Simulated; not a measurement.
# W chain started as a zigzag, moments started antiparallel: period, moment and channels by functional

How many channels does the W chain started as a zigzag, moments started antiparallel carry, and how sure is the answer?

Main program and level: unnamed code; DFT PBE, plane waves, PAW; relaxation of a chain's period, in the first sound run; inputs show where later runs differ.

This is a report of a sequence of runs, with most program output left out.

In doubt: warnings of the run leave room for a lower electronic state (steps 2, 8), so energies may not be the lowest and differences between runs may mislead.

## 1. Starting point

The cell holds 2 atoms: 2 W. Its edges and angles: a = 9.000 Å, b = 7.500 Å, c = 5.435 Å, α = 90.0°, β = 90.0°, γ = 90.0°. Vacuum lies along a and b. The structure's axis is c.

## 2. Relaxation of atoms and period, level PBE, cutoff 420 eV

Band widths follow the bond lengths, so the chain is relaxed first. The atoms and the third cell vector are free; the box across stays fixed as vacuum. Moments are seeded so that a magnetic state can form if it lies lower. A Fermi-Dirac smearing is set since the result may be a metal. The pressure printed is a third of the stress's trace over the whole box, vacuum included; only the stress along the axis is relaxed.

Contents of input.yaml:

```yaml
crystal:
  lattice:
    - [9.0, 0.0, 0.0]
    - [0.0, 7.5, 0.0]
    - [0.0, 0.0, 5.4354253816]
  atoms:
    - { symbol: W, position: [0.419720363, 0.5, 0.0], spin: 2.0 }
    - { symbol: W, position: [0.580279637, 0.5, 0.5], spin: -2.0 }
magnetization:
  spin_polarized: true
kpoints:
  mp_grid: { grid: [1, 1, 15] }
scf:
  occupations: { method: fermi_dirac, width: 0.05 }
hamiltonian:
  xc: pbe
relax:
  cell: { fix: [a, b, alpha, beta, gamma] }
  max_steps: 60
```

On the command line:

```bash
$ dft run input.yaml --threads 4 --pin off --max-ram 8192MiB --backend cpu --events-out ev --progress --plain --runs-dir out
```

Elapsed: 67 s, on 4 threads of Arm Neoverse V1, shared host; peak memory 0.64 GiB.

Step by step:

```tsv
step	energy less that of the first step (eV)	largest force component (eV/Å)	pressure (GPa)	volume (Å³)
1	0.0000	1.6225	-1.92	366.89
2	-0.8829	1.0835	-1.91	355.07
3	-1.7300	0.5894	-1.75	337.17
4	-2.2140	0.3281	-0.91	318.87
5	-2.5203	1.1194	-0.26	300.89
6	-2.8505	0.4348	-0.97	287.93
7	-3.4869	1.5986	-1.42	269.59
8	-3.8635	3.3576	-3.95	251.77
9	-4.9204	0.7353	-2.16	233.88
10	-5.3407	1.8247	0.12	215.99
11	-5.5542	1.3034	1.18	198.91
12	-5.5841	0.0261	-0.11	201.71
13	-5.5843	0.0370	0.01	200.64
14	-5.5846	0.0001	-0.02	201.09
15*	-5.5830	0.0001	-0.02	201.09
```

Relaxation steps marked * repeat the geometry before them on a plane-wave basis chosen anew for their cell, so energy and pressure can jump there.

The run keeps the 4 symmetry operations that it works with, so distortions that break them were not tested.

```tsv
cell as run	before	after	change
c (Å)	5.435	2.979	-45.2 %
```

The atoms that moved most (Å, along periodic axes as changes of fractional coordinates times the final cell, across vacuum about the mean position):

```tsv
atom	dx	dy	dz	length
W1	-0.153	0.000	0.000	0.153
W2	0.153	0.000	0.000	0.153
```

Final coordinates:

```cif
data_structure
_symmetry_space_group_name_H-M 'P 1'
_symmetry_Int_Tables_number 1
_cell_length_a 9.0000
_cell_length_b 7.5000
_cell_length_c 2.9791
_cell_angle_alpha 90.000
_cell_angle_beta 90.000
_cell_angle_gamma 90.000
_cell_volume 201.09
loop_
_atom_site_label
_atom_site_type_symbol
_atom_site_fract_x
_atom_site_fract_y
_atom_site_fract_z
_atom_site_occupancy
W1 W 0.40277 0.50000 0.00000 1
W2 W 0.59723 0.50000 0.50000 1
```

Numbers from this step:

- energy at zero smearing: -20762.0514 eV
- cell length along the wire: 2.979 Å

The cell's length comes to 2.979 Å with no moment. That is -45 % against the start, more than a small adjustment.

The cell shrank by 45.2 % in its periodic edges. First to last step the energy falls by 5.583 eV, across changes of basis; the largest move, 0.15 Å, is that of W1 and 1 other atom alike.

## 3. The perfect wire, level PBE, k-mesh 1×1×27

This step: DFT PBE, plane waves, PAW; channels and complex bands of a perfect chain.

At the relaxed period the Bloch states of the perfect chain are found at each energy: those that move forward count the open channels, and those that decay describe how a disturbance dies away inside the wire itself. An energy step of 0.035 eV is under the 0.039 eV that the program asks for its thermal average at 300 K.

Contents of input.yaml:

```yaml
crystal:
  lattice:
    - [9.0, 0.0, 0.0]
    - [0.0, 7.5, 0.0]
    - [0.0, 0.0, 2.9791013676]
  atoms:
    - { symbol: W, position: [0.402774047, 0.5, 0.0] }
    - { symbol: W, position: [0.597225953, 0.5, 0.5] }
kpoints:
  mp_grid: { grid: [1, 1, 27] }
  band_path: { path: ["Γ", Z], npoints: 60 }
scf:
  occupations: { method: fermi_dirac, width: 0.05 }
hamiltonian:
  xc: pbe
output:
  transmission:
    e_range: [-2, 2]
    de: 0.035
    kmesh: [1, 1]
    reduced_basis: true
    leads: [[0, 0]]
  dos: { projected: true, e_range: [-6, 4] }
  write_potential: true
  write_density: true
  volumetric_format: npy
  elf: true
```

Wall time 25 s (4 threads); peak memory 0.66 GiB; 90 s of CPU time.

This step gave:

```
energy at zero smearing                                  : -20762.0516 eV
channels at the energy nearest the Fermi level, one spin : 4
conductance of the lead as this run defines it           : 3.912 G₀
band gap                                                 : 0 eV
```

The open channels of the lead, one spin by energy, zero at the Fermi level:

```tsv
energy (eV)	open channels of the lead, one spin
-2.000	3
-1.790	2
-1.615	3
-1.405	3
-1.195	3
-0.985	3
-0.810	3
-0.600	3
-0.390	4
-0.215	4
-0.005	4
0.205	2
0.415	2
0.590	1
0.800	4
1.010	2
1.185	5
1.395	4
1.605	5
1.815	3
```

The slowest values at each energy, most degenerate partners merged, listed up to 1.5 1/Å. The Im kz of the slowest decaying states by energy, zero at the Fermi level:

```tsv
energy (eV)	decay 1 (Å⁻¹)	decay 2 (Å⁻¹)	decay 3 (Å⁻¹)	decay 4 (Å⁻¹)
-2.0000	0.0562	0.118	0.311	0.377
-1.7550	0.0750	0.0963	0.122	0.423
-1.5100	0.140	0.147	0.467	0.828
-1.2650	0.154	0.160	0.485	0.787
-0.9850	0.144	0.154	0.490	0.738
-0.7400	0.122	0.146	0.485	0.693
-0.4950	0.182	0.472	0.645	0.791
-0.2500	0.192	0.451	0.592	0.742
-0.0050	0.187	0.423	0.535	0.688
0.2400	0.0781	0.169	0.386	0.471
0.4850	0.106	0.131	0.335	0.397
0.7650	0.0817	0.248	0.291	0.469
1.0100	0.0565	0.0787	0.129	0.143
1.2550	0.148	0.240	0.261	0.829
1.5000	0.178	0.187	0.339	0.791
1.7450	0.00768	0.213	0.261	0.397
```

The electronic bands at the labelled points (eV, zero at the Fermi level):

```tsv
point	band 11	band 12	band 13	band 14	band 15	band 16	band 17	band 18
Γ	-2.01	-1.82	-1.73	-0.50	0.52	0.69	1.09	1.36
halfway	-2.72	-2.25	-1.68	-1.08	0.78	1.05	1.35	2.16
Z	-2.43	-2.43	0.03	0.03	0.95	0.95	2.11	2.11
```

Electrostatic potential energy in the ca plane at fractional y = 0.500, with atoms of W within 0.2 Å of it. With pseudopotentials it is smooth inside the atoms' cores, unlike the true potential.

Ten even steps from '0' (-67 eV) to '9' (4 eV), each cell a mean:
```
999999999999999
999999999999999
999999999999999
999999999999999
999999999999999
999999999999999
999988877888999
999875433457899
998642000024689
998631000013689
888752100125788
667776544567776
223578888887532
000257899875200
000257899875200
113468999986431
667889999998876
889999999999998
999999999999999
999999999999999
999999999999999
999999999999999
999999999999999
999999999999999
```
Columns run along c (3.0 Å; values clipped at the 3rd and 97th percentile), rows up along a (9.0 Å). Atoms in or near the plane, at fractional coordinates: W at (0.00, 0.40), W at (0.50, 0.60).

Valence density in the ca plane at fractional y = 0.500, with atoms of W within 0.2 Å of it. It is the smooth field of the valence electrons, not physical close to the nuclei.

Ten even steps from '0' (0.0 e/Å³) to '9' (5.3 e/Å³), each cell a mean:
```
000000000000000
000000000000000
000000000000000
000000000000000
000000000000000
000000000000000
000000000000000
000012444421000
000137999973100
000248988984200
011136888863111
221122333322112
665321111112356
899631000013699
899631000013699
876310000001367
211000000000011
000000000000000
000000000000000
000000000000000
000000000000000
000000000000000
000000000000000
000000000000000
```
Columns run along c (3.0 Å), rows up along a (9.0 Å). Atoms in or near the plane, at fractional coordinates: W at (0.00, 0.40), W at (0.50, 0.60).

ELF in the ca plane at fractional y = 0.500, with atoms of W within 0.2 Å of it. It is the smooth field of the valence electrons, not physical close to the nuclei.

Ten even steps from '0' (0.00) to '9' (0.74), each cell a mean:
```
000000000000000
000000000000000
111111111111111
222222222222222
333332222223333
444433222233444
544333333333344
443357888875334
432489855898423
543489511598434
665468866886456
555556666665555
777655555555677
248853466435884
138963344336983
899853344335899
665433455433456
223334455443332
222333444433322
222222222222222
111111111111111
000000000000000
000000000000000
000000000000000
```
Columns run along c (3.0 Å), rows up along a (9.0 Å). Atoms in or near the plane, at fractional coordinates: W at (0.00, 0.40), W at (0.50, 0.60).

By hand: the program gives 4.4900 × 10^14 S/m² over the cell's cross-section of 67.50 Å² = 6.750 × 10^-19 m², so one cell conducts 3.031 × 10^-4 S. Divided by G0 = 2e²/h = 7.748 × 10^-5 S this is 3.91 G0, a resistance of 3.30 kΩ.

At the computed energy nearest the Fermi level there are 4 channels a spin, and the thermal average gives 3.91 G₀.

## 4. Relaxation of atoms and period

This step: DFT LDA, plane waves, PAW; relaxation of a chain's period.

The relaxation is repeated under another functional. LDA has no gradient terms and tends to overbind, so it marks the short end of the likely bond lengths.

Contents of input.yaml:

```yaml
crystal:
  lattice:
    - [9.0, 0.0, 0.0]
    - [0.0, 7.5, 0.0]
    - [0.0, 0.0, 5.4354253816]
  atoms:
    - { symbol: W, position: [0.419720363, 0.5, 0.0], spin: 2.0 }
    - { symbol: W, position: [0.580279637, 0.5, 0.5], spin: -2.0 }
magnetization:
  spin_polarized: true
kpoints:
  mp_grid: { grid: [1, 1, 15] }
scf:
  occupations: { method: fermi_dirac, width: 0.05 }
hamiltonian:
  xc: lda
relax:
  cell: { fix: [a, b, alpha, beta, gamma] }
  max_steps: 60
```

Run time: 48 s. Hardware: 4 threads; peak memory 0.6 GiB.

The steps of the relaxation:

```tsv
step	energy less that of the first step (eV)	largest force component (eV/Å)	pressure (GPa)	volume (Å³)
1	0.0000	1.9741	-2.39	366.89
2	-1.1349	1.5880	-2.61	355.44
3	-2.4570	0.8791	-2.57	338.32
4	-3.2624	0.0304	-1.79	320.43
5	-3.6577	0.6357	-0.48	302.29
6	-3.9998	1.9930	0.12	288.32
7	-4.3729	0.8110	-0.88	277.21
8	-5.5007	1.4752	-1.85	258.93
9	-5.9779	3.8846	-4.60	240.99
10	-6.8632	2.6804	0.01	222.99
11	-7.4080	0.1661	-0.83	205.09
12	-7.3385	0.0436	1.61	187.45
13	-7.4772	0.0587	-0.30	198.88
14	-7.4803	0.0682	0.11	196.58
15	-7.4809	0.0010	-0.03	197.20
16*	-7.4800	0.0006	-0.03	197.20
```

Relaxation steps marked * repeat the geometry before them on a plane-wave basis chosen anew for their cell, so energy and pressure can jump there. Relaxation step 12 was tried and not accepted.

The run keeps the 4 symmetry operations that it works with, so distortions that break them were not tested.

```tsv
cell as run	before	after	change
c (Å)	5.435	2.921	-46.3 %
```

The atoms that moved most (Å, along periodic axes as changes of fractional coordinates times the final cell, across vacuum about the mean position):

```tsv
atom	dx	dy	dz	length
W1	-0.143	0.000	0.000	0.143
W2	0.143	0.000	0.000	0.143
```

The relaxed structure:

```xyz
2
Lattice="9.0000 0.0000 0.0000 0.0000 7.5000 0.0000 0.0000 0.0000 2.9215" Properties=species:S:1:pos:R:3
W     3.6346    3.7500    0.0000
W     5.3654    3.7500    1.4607
```

The cell's length comes to 2.921 Å, -1.9 % against the first run, with no moment. That is -46 % against the start, more than a small adjustment.

The cell shrank by 46.3 % in its periodic edges. From the first step to the last the energy fell by 7.480 eV, across changes of basis, and the largest move was 0.14 Å (W1 and 1 other atom alike).

## 5. The perfect wire, level LDA, k-mesh 1×1×28

This step: DFT LDA, plane waves, PAW; channels and complex bands of a perfect chain.

The channels are counted again under LDA, at the period that it gave.

Contents of input.yaml:

```yaml
crystal:
  lattice:
    - [9.0, 0.0, 0.0]
    - [0.0, 7.5, 0.0]
    - [0.0, 0.0, 2.9214928773]
  atoms:
    - { symbol: W, position: [0.403841987, 0.5, 0.0] }
    - { symbol: W, position: [0.596158013, 0.5, 0.5] }
kpoints:
  mp_grid: { grid: [1, 1, 28] }
  band_path: { path: ["Γ", Z], npoints: 60 }
scf:
  occupations: { method: fermi_dirac, width: 0.05 }
hamiltonian:
  xc: lda
output:
  transmission:
    e_range: [-2, 2]
    de: 0.035
    kmesh: [1, 1]
    reduced_basis: true
    leads: [[0, 0]]
  dos: { projected: true, e_range: [-6, 4] }
```

Wall time 24 s (4 threads); peak memory 0.65 GiB.

At the computed energy nearest the Fermi level there are 4 channels a spin, and the thermal average gives 3.97 G₀.

## 6. The relaxed wire

This step: DFT PBEsol, plane waves, PAW; relaxation of a chain's period.

The relaxation is repeated under another functional. PBEsol weakens PBE's gradient terms and usually lands between LDA and PBE.

Contents of input.yaml:

```yaml
crystal:
  lattice:
    - [9.0, 0.0, 0.0]
    - [0.0, 7.5, 0.0]
    - [0.0, 0.0, 5.4354253816]
  atoms:
    - { symbol: W, position: [0.419720363, 0.5, 0.0], spin: 2.0 }
    - { symbol: W, position: [0.580279637, 0.5, 0.5], spin: -2.0 }
magnetization:
  spin_polarized: true
kpoints:
  mp_grid: { grid: [1, 1, 15] }
scf:
  occupations: { method: fermi_dirac, width: 0.05 }
hamiltonian:
  xc: pbesol
relax:
  cell: { fix: [a, b, alpha, beta, gamma] }
  max_steps: 60
```

Run time: 59 s. Hardware: 4 threads; peak memory 0.65 GiB; 3.7 min of CPU time.

The steps of the relaxation:

```tsv
step	energy less that of the first step (eV)	largest force component (eV/Å)	pressure (GPa)	volume (Å³)
1	0.0000	1.7763	-2.07	366.89
2	-0.9512	1.2561	-2.11	355.92
3	-1.9529	0.7220	-2.02	338.01
4	-2.5534	0.1621	-1.25	320.12
5	-2.8779	1.0402	-0.31	301.92
6	-3.3204	0.1013	-0.74	285.37
7	-3.8150	2.3164	-0.38	267.02
8	-4.5162	2.5848	-3.79	254.78
9	-5.4137	0.7521	-2.46	236.89
10	-5.9853	0.7620	-2.03	218.55
11	-6.3211	0.4087	-0.51	200.20
12	-6.3233	0.4170	0.40	197.77
13	-6.3268	0.0120	-0.02	198.58
14	-6.3268	0.0029	-0.02	198.68
15*	-6.3256	0.0031	-0.03	198.68
```

Relaxation steps marked * repeat the geometry before them on a plane-wave basis chosen anew for their cell, so energy and pressure can jump there.

Forces are held to the 4 operations that the run works with; a distortion that breaks them can't arise in this run.

```tsv
cell as run	before	after	change
c (Å)	5.435	2.943	-45.8 %
```

The atoms that moved most (Å, along periodic axes as changes of fractional coordinates times the final cell, across vacuum about the mean position):

```tsv
atom	dx	dy	dz	length
W1	-0.147	0.000	0.000	0.147
W2	0.147	0.000	0.000	0.147
```

The relaxed structure:

```
W
1.0
     9.00000    0.00000    0.00000
     0.00000    7.50000    0.00000
     0.00000    0.00000    2.94347
W
2
Direct
  0.40337 0.50000 0.00000
  0.59663 0.50000 0.50000
```

The cell's length comes to 2.943 Å, -1.2 % against the first run, with no moment. That is -46 % against the start, more than a small adjustment.

## 7. The wire at its relaxed period, level PBEsol, k-mesh 1×1×28

This step: DFT PBEsol, plane waves, PAW; channels and complex bands of a perfect chain.

The channels are counted again under PBEsol, at the period that it gave.

Contents of input.yaml:

```yaml
crystal:
  lattice:
    - [9.0, 0.0, 0.0]
    - [0.0, 7.5, 0.0]
    - [0.0, 0.0, 2.943473688]
  atoms:
    - { symbol: W, position: [0.403368104, 0.5, 0.0] }
    - { symbol: W, position: [0.596631896, 0.5, 0.5] }
kpoints:
  mp_grid: { grid: [1, 1, 28] }
  band_path: { path: ["Γ", Z], npoints: 60 }
scf:
  occupations: { method: fermi_dirac, width: 0.05 }
hamiltonian:
  xc: pbesol
output:
  transmission:
    e_range: [-2, 2]
    de: 0.035
    kmesh: [1, 1]
    reduced_basis: true
    leads: [[0, 0]]
  dos: { projected: true, e_range: [-6, 4] }
```

The job ended after 25 s (4 threads; peak memory 0.66 GiB; 90 s of CPU time).

Table of open channels of the lead, one spin by energy, zero at the Fermi level:

energy (eV), open channels of the lead, one spin and a bar from the least value:
```
   -2.000       3.00 ############
   -1.895       3.00 ############
   -1.790       3.00 ############
   -1.685       3.00 ############
   -1.615       3.00 ############
   -1.510       3.00 ############
   -1.405       3.00 ############
   -1.300       3.00 ############
   -1.195       3.00 ############
   -1.090       3.00 ############
   -0.985       3.00 ############
   -0.915       3.00 ############
   -0.810       3.00 ############
   -0.705       3.00 ############
   -0.600       3.00 ############
   -0.495       4.00 ##################
   -0.390       4.00 ##################
   -0.285       4.00 ##################
   -0.215       4.00 ##################
   -0.110       4.00 ##################
   -0.005       4.00 ##################
    0.100       2.00 ######
    0.205       2.00 ######
    0.310       2.00 ######
    0.415       2.00 ######
    0.485       2.00 ######
    0.590       1.00 
    0.695       2.00 ######
    0.800       4.00 ##################
    0.905       6.00 ##############################
    1.010       6.00 ##############################
    1.115       5.00 ########################
    1.185       5.00 ########################
    1.290       5.00 ########################
    1.395       4.00 ##################
    1.500       5.00 ########################
    1.605       5.00 ########################
    1.710       5.00 ########################
    1.815       3.00 ############
    1.885       3.00 ############
```

At the computed energy nearest the Fermi level there are 4 channels a spin, and the thermal average gives 3.95 G₀.

## 8. Relaxation of atoms and period

This step: DFT RPBE, plane waves, PAW; relaxation of a chain's period.

The relaxation is repeated under another functional. RPBE strengthens the exchange enhancement and tends to longer, weaker bonds than PBE.

Contents of input.yaml:

```yaml
crystal:
  lattice:
    - [9.0, 0.0, 0.0]
    - [0.0, 7.5, 0.0]
    - [0.0, 0.0, 5.4354253816]
  atoms:
    - { symbol: W, position: [0.419720363, 0.5, 0.0], spin: 2.0 }
    - { symbol: W, position: [0.580279637, 0.5, 0.5], spin: -2.0 }
magnetization:
  spin_polarized: true
kpoints:
  mp_grid: { grid: [1, 1, 15] }
scf:
  occupations: { method: fermi_dirac, width: 0.05 }
hamiltonian:
  xc: rpbe
relax:
  cell: { fix: [a, b, alpha, beta, gamma] }
  max_steps: 60
```

Elapsed: 81 s, on 4 threads; peak memory 0.64 GiB.

Step by step:

```tsv
step	energy less that of the first step (eV)	largest force component (eV/Å)	pressure (GPa)	volume (Å³)
1	0.0000	1.4688	-1.72	366.89
2	-0.7737	0.9385	-1.68	355.12
3	-1.4849	0.4635	-1.46	337.06
4	-1.8523	0.3945	-0.66	319.13
5	-2.1194	0.8926	-0.23	301.23
6	-2.4506	0.5806	-0.88	287.87
7	-2.9709	1.2485	-2.66	269.56
8	-3.7039	0.2502	-1.85	251.94
9	-4.2674	0.7311	-2.04	234.08
10	-4.5765	2.8078	0.97	216.05
11	-4.8062	1.1105	-0.27	198.20
12	-4.8350	0.0646	-0.47	206.33
13	-4.8503	0.0306	0.01	202.22
14	-4.8504	0.0024	-0.01	202.58
15*	-4.8487	0.0027	-0.02	202.58
```

Relaxation steps marked * repeat the geometry before them on a plane-wave basis chosen anew for their cell, so energy and pressure can jump there.

Forces are held to the 4 operations that the run works with; a distortion that breaks them can't arise in this run.

```tsv
cell as run	before	after	change
c (Å)	5.435	3.001	-44.8 %
```

The atoms that moved most (Å, along periodic axes as changes of fractional coordinates times the final cell, across vacuum about the mean position):

```tsv
atom	dx	dy	dz	length
W1	-0.153	0.000	0.000	0.153
W2	0.153	0.000	0.000	0.153
```

The relaxed structure:

```xyz
2
Lattice="9.0000 0.0000 0.0000 0.0000 7.5000 0.0000 0.0000 0.0000 3.0012" Properties=species:S:1:pos:R:3
W     3.6244    3.7500    0.0000
W     5.3756    3.7500    1.5006
```

The cell's length comes to 3.001 Å, +0.7 % against the first run, with no moment. That is -45 % against the start, more than a small adjustment.

(Part 1 of 2 ends here.)

[Logs are printed without paths, hosts, clocks, repeated set-up lines and the standing remarks that a program may print on its own settings, such as how far it seeks lower states.]

[Hosts, paths, dates, database ids (printed as entryN), source tags and the programs' standing remarks are cut or masked in the printed files.]
